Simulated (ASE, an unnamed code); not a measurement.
# Localised basis functions on Ge(100) slab, H on both faces (72 atoms), part 2 of 2

Wanted: errors and times of a linear-scaling basis for Ge(100) slab, H on both faces (72 atoms). A setting counts as converged where the r.m.s. difference of forces stays under 1 % of the r.m.s. force.

unnamed code; Kohn-Sham DFT, PBE, PAW (set soft_2), plane waves.

The cell: 36 Ge and 36 H. Beside vacuum, support functions can miss their usual error bounds without a warning. Only the Γ point is sampled, in a cell whose shortest periodic width is 12 Å.

So far: The structure; Plane-wave single point.

**3. Structure statistics**

Bonds and neighbours are counted at the geometry of the runs.

Normalised to the volume that the atoms fill. g(r), total and by pair (bins of 0.1 Å):

```
r (Å)  total  Ge-Ge  Ge-H   H-H
 1.35   0.00   0.00  0.00  0.00
 1.45   1.97   0.00  1.64  4.60
 1.55   6.38   0.00  9.39  6.73
 1.65   0.00   0.00  0.00  0.00
 1.75   0.00   0.00  0.00  0.00
 1.85   0.00   0.00  0.00  0.00
 1.95   0.00   0.00  0.00  0.00
 2.05   0.00   0.00  0.00  0.00
 2.15   0.00   0.00  0.00  0.00
 2.25   0.00   0.00  0.00  0.00
 2.35   0.06   0.25  0.00  0.00
 2.45   3.64  12.00  0.00  2.59
 2.55   0.56   0.67  0.00  1.56
 2.65   0.00   0.00  0.00  0.00
 2.75   0.00   0.00  0.00  0.00
 2.85   0.96   0.00  1.91  0.00
 2.95   0.58   0.00  1.17  0.00
 3.05   0.00   0.00  0.00  0.00
 3.15   0.00   0.00  0.00  0.00
 3.25   1.07   0.00  2.14  0.00
 3.35   1.29   0.00  2.58  0.00
 3.45   0.00   0.00  0.00  0.00
 3.55   0.00   0.00  0.00  0.00
 3.65   0.00   0.00  0.00  0.00
 3.75   0.00   0.00  0.00  0.00
 3.85   0.00   0.00  0.00  0.00
 3.95   2.75   7.53  0.00  3.45
 4.05   2.55   5.38  0.91  2.99
 4.15   1.07   0.00  2.14  0.00
 4.25   2.62   0.00  3.97  2.52
 4.35   0.90   0.00  1.64  0.31
 4.45   0.00   0.00  0.00  0.00
 4.55   0.00   0.00  0.00  0.00
 4.65   1.51   5.18  0.00  0.85
 4.75   1.12   3.01  0.00  1.47
 4.85   0.08   0.00  0.15  0.00
 4.95   0.94   0.00  1.88  0.00
 5.05   0.04   0.00  0.09  0.00
 5.15   0.27   0.00  0.54  0.00
 5.25   0.57   0.00  1.14  0.00
 5.35   1.00   0.00  2.01  0.00
 5.45   0.13   0.00  0.00  0.53
 5.55   0.12   0.09  0.00  0.37
 5.65   1.48   2.95  0.00  2.95
```

Bonds by pair of elements; cutoffs follow the first minimum of g(r), held within bounds set by covalent radii, and pairs that aren't listed don't count as bonded:

```
pair A-B  cutoff (Å)  bonds  mean length (Å)  spread (Å)  shortest (Å)  B about A  A about B
   Ge-Ge        2.88     54             2.45       0.028          2.38          3          3
    Ge-H        1.94     36             1.53       0.027          1.47          1          1
```

How many atoms have how many bonded neighbours:

```
element  mean   1   4
     Ge     4   0  36
      H     1  36   0
```

Bond angles, per cent of each kind in bins of 5°:

```
angle (°)  Ge-Ge-Ge  Ge-Ge-H  H-Ge-H
  105–110      73.8     55.6    77.8
  110–115      26.2     44.4    22.2
```

Bond angles (no mean is given where the spread exceeds 20°):

```
   angle  count  mean (°)  spread (°)
Ge-Ge-Ge    126       109         0.9
 Ge-Ge-H     72       110         1.4
  H-Ge-H     18       109         1.6
```

For some of the pairs, g(r) has its first main peak near 2.45 Å (Ge-Ge), 1.53 Å (Ge-H) and 1.51 Å (H-H). By these cutoffs all Ge atoms have 4 and all H atoms have 1 bonded neighbour. The Ge-Ge-Ge angle averages 109° with a spread of 0.9°.

A closer look about Ge8, which bears the longest force: 15 atoms, nearest first, numbered in the order of the input, with positions taken from that point.

```
atom      x      y      z  distance (Å)  bonds  intrinsic-atomic-orbital charge (e)     Fx     Fy  Fz (eV/Å)
 Ge8   0.00   0.00   0.00          0.00      4                                 0.14   0.26   0.76      -1.02
 H44   0.00  -1.18   0.88          1.47      1                                -0.06  -0.01  -0.62       0.68
 H43   0.04   1.26   0.86          1.53      1                                -0.05  -0.03  -0.17       0.14
 Ge3  -1.98   0.02  -1.43          2.44      4                                -0.02   0.05   0.29       0.32
Ge15   2.04   0.02  -1.42          2.48      4                                -0.02  -0.29   0.17       0.43
 H48   0.05   2.74   0.87          2.88      1                                -0.05   0.03   0.70      -0.23
 H40   0.03  -2.74   0.89          2.88      1                                -0.05   0.06  -0.14       0.14
 Ge2  -1.97  -1.94  -2.84          3.96      4                                -0.02   0.00  -0.42      -0.17
Ge32  -3.97   0.02  -0.01          3.97      4                                 0.12   0.05   0.05       0.49
 Ge4   0.06  -3.98   0.00          3.98      4                                 0.13  -0.49  -0.30      -0.11
 Ge6  -1.96   2.05  -2.80          3.99      4                                -0.02  -0.29  -0.41      -0.33
Ge14   2.07  -1.96  -2.80          4.00      4                                -0.02  -0.55  -0.14      -0.67
Ge20   4.00   0.02   0.01          4.00      4                                 0.12   0.43   0.41      -0.25
Ge18   2.03   2.05  -2.79          4.01      4                                -0.03  -0.11  -0.36      -0.85
Ge12   0.06   4.05  -0.01          4.05      4                                 0.13   0.01  -0.62       0.16
```

The column of bonds counts only the pairs Ge-Ge within 2.88 Å, Ge-H within 1.94 Å; other neighbours, such as metal atoms beside each other in a compound, aren't counted, and periodic images can show an atom twice.

**4. Support functions medium**

With localised support functions most steps grow linearly with size, though the diagonalisation grows faster unless the density matrix is cut; this run measures error and cost at this size.

This step: Kohn-Sham DFT, PBE, PAW (set soft_2), localised support functions (medium) (unnamed code).

The input, input.yaml:

```yaml
crystal:
  lattice:
    - [12.00243, 0.0, 0.0]
    - [0.0, 12.00243, 0.0]
    - [0.0, 0.0, 18.01019]
  atoms:
    [... the 72 atom lines of step 2 ...]
kpoints:
  mp_grid: { grid: [1, 1, 1] }
hamiltonian:
  xc: pbe
scf:
  occupations: { method: gaussian, width: 0.05 }
  eigensolver: { kind: { support_functions: { accuracy: medium } } }
  mixing: { beta: 0.4 }
  max_iter: 150
output:
  forces: true
  eigenvalues: true
```

Started as:

```bash
> dft run input.yaml --threads 8 --pin off --max-ram 15872MiB --backend cpu --events-out ev --progress --plain --runs-dir out
```

Numbers of over 12 decimals in the logs are rounded to 6 here.

What it wrote:

```text
Warning: scf.eigensolver.kind.support_functions: disabling space-group detection — the functions' gradient is summed over unrotated k-points, so no spatial operation reduces the k-mesh or symmetrises the density; time reversal is kept, so that k and −k are solved as one point where they differ and the mesh holds both, and exact exchange and, on two spinor components, a DFT+U term hold to it where the run has them: [...]
settings of this run that can trade accuracy for cost: scf.eigensolver.kind.support_functions [...]
[...]
Crystal: 72 atoms, lattice volume = 2594.518 Å³
Basis set: ecut = 420 eV, 50653 PW (Γ), exchange–correlation on 162×162×250 points (8 copies of the dense FFT grid, shifted against one another)
Bands: 324, of which v1, the nominal top of the filled ones, is band 270 counted from 1 (269 counted from 0)
Symmetry: 1 space group operations
k-points: 1
[...]
SCF iter   1: F=—  HF=-155170.092423 eV  |F-HF|=—  |Δ(HF+E_count)|=         —  Δρ=3.38e-2  dr2=2.63e1  ethr=1.00e-1
[...]
SCF iter  10: F=—  HF=-155174.249639 eV  |F-HF|=—  |Δ(HF+E_count)|=   5.17e-4  Δρ=1.61e-5  dr2=5.83e-6  ethr=3.46e-9  κ⁻¹=8.9e-8(r=7)
SCF iter  11: F=-155174.249985 eV  HF=-155174.249985 eV  |F-HF|=1.10e-7  |Δ(HF+E_count)|=   3.46e-4  Δρ=2.60e-6  dr2=3.01e-7  ethr=1.08e-9
SCF 1 converged in 11 iterations: F = -155174.252940 eV  dr2 = 3.01e-7
[...]
SCF converged after 11 iterations
Stability not checked: this state was not tested for a lower state beside it, because the mixer in use, unlike msr1, does not test its closes by its own steps (another_mixer; see scf.mixing.algorithm and scf.lower_state_search)
Free energy (F): -155174.252940 eV
[...]
Internal energy: -155174.252940 eV  (E = F + TS)
E sigma→0 (E₀):  -155174.252940 eV
Fermi energy:    0.307149 eV
[...]
Σ components = -155174.252940   (vs F -155174.252940, Δ=0.00e0)
--- Forces (eV/Å), atoms counted from 1 ---
  atom   1  Ge     0.42558186    -0.69573842     0.98326637
  atom   2  Ge     0.00303788    -0.41716575    -0.17099308
  atom   3  Ge     0.04752382     0.29413239     0.31816896
  atom   4  Ge    -0.48988104    -0.29621004    -0.10306911
[...]
atom  72  H      0.02302421     0.20384986     0.38835262
  max |Σ_I F_I| component: 3.56e-3 eV/Å
--- Band table (eV) ---
[...]
```

Elapsed: 54 s, on 8 threads of Arm Neoverse V2, shared host; peak memory 3.7 GiB; 6.9 min of CPU time.

The program notes that the band table was not solved further than the SCF left it and it switched symmetry off.

Keys that differ from the reference: support_functions.accuracy = "medium", scf.max_iter = 150 and scf.mixing.beta = 0.4.

Forces differ from the reference by 1.2 meV/Å r.m.s., 0.34 % of their size, within a tolerance of 1 %; the energy by -1.9 meV/atom. It took 54 s and 11 cycles; the reference's time can't be set against it, since the two runs asked for unlike analyses.

**5. All settings compared**

Each row is set against the plane-wave reference (Kohn-Sham DFT, PBE, PAW (set soft_2), plane waves; r.m.s. force component 0.354 eV/Å). Energies are set beside the reference only for runs with its functional, potentials and electron count. Times are for 8 threads of Arm Neoverse V2, shared host. The reference's time includes the DOS and grids, which some other runs skip.

```
                     run  Δ force, r.m.s. (meV/Å)  share of r.m.s. force (%)  Δ energy (meV/atom)  Δ gap (eV)  cycles  time  host memory (GiB)
               reference                        -                          -                    -           -       9  19 s                2.7
support functions medium                     1.19                      0.336                -1.86           0      11  54 s                3.7
```

**6. What came out**

```
free energy per atom                             : -2155.1961 eV/atom
r.m.s. force component                           : 0.3544 eV/Å
gap (highest filled to lowest empty level) : 1.691 eV
potential in mid-vacuum, over the Fermi level    : 3.884 eV
wall time of the 2 DFT runs                      : 73 s
```

Against plane waves at 420 eV, the forces differ by 1.2 meV/Å (0.34 %) with support functions medium. At 72 atoms the run with support functions medium takes roughly 2.8 times the time of plane waves (whose run also made extra analyses, so the like-for-like ratio is larger), in 11 SCF cycles against 9. Differences between support functions and plane waves include what basis error the plane-wave run still has.

The highest filled and lowest empty levels differ by 1.69 eV at Γ alone; the mesh holds the band edges only if they fold onto it, so the gap at this level can be narrower or closed, and states at the surface or the caps may set it. The potential stands 4.74 eV above the highest filled level over the upper face and 4.72 eV under the lower one, a reading of the ionisation potential at this level on the run's k-points. With the cutoffs above, all Ge atoms have 4 and all H atoms have 1 bonded neighbour.

What to keep in mind: The geometry was built by rule, was displaced at random and isn't relaxed at this level: its force components are 0.35 eV/Å r.m.s.

[Logs are printed without paths, hosts, clocks, repeated set-up lines and the standing remarks that a program may print on its own settings, such as how far it seeks lower states.]

[Hosts, paths, dates, database ids (printed as entryN), source tags and the programs' standing remarks are cut or masked in the printed files.]
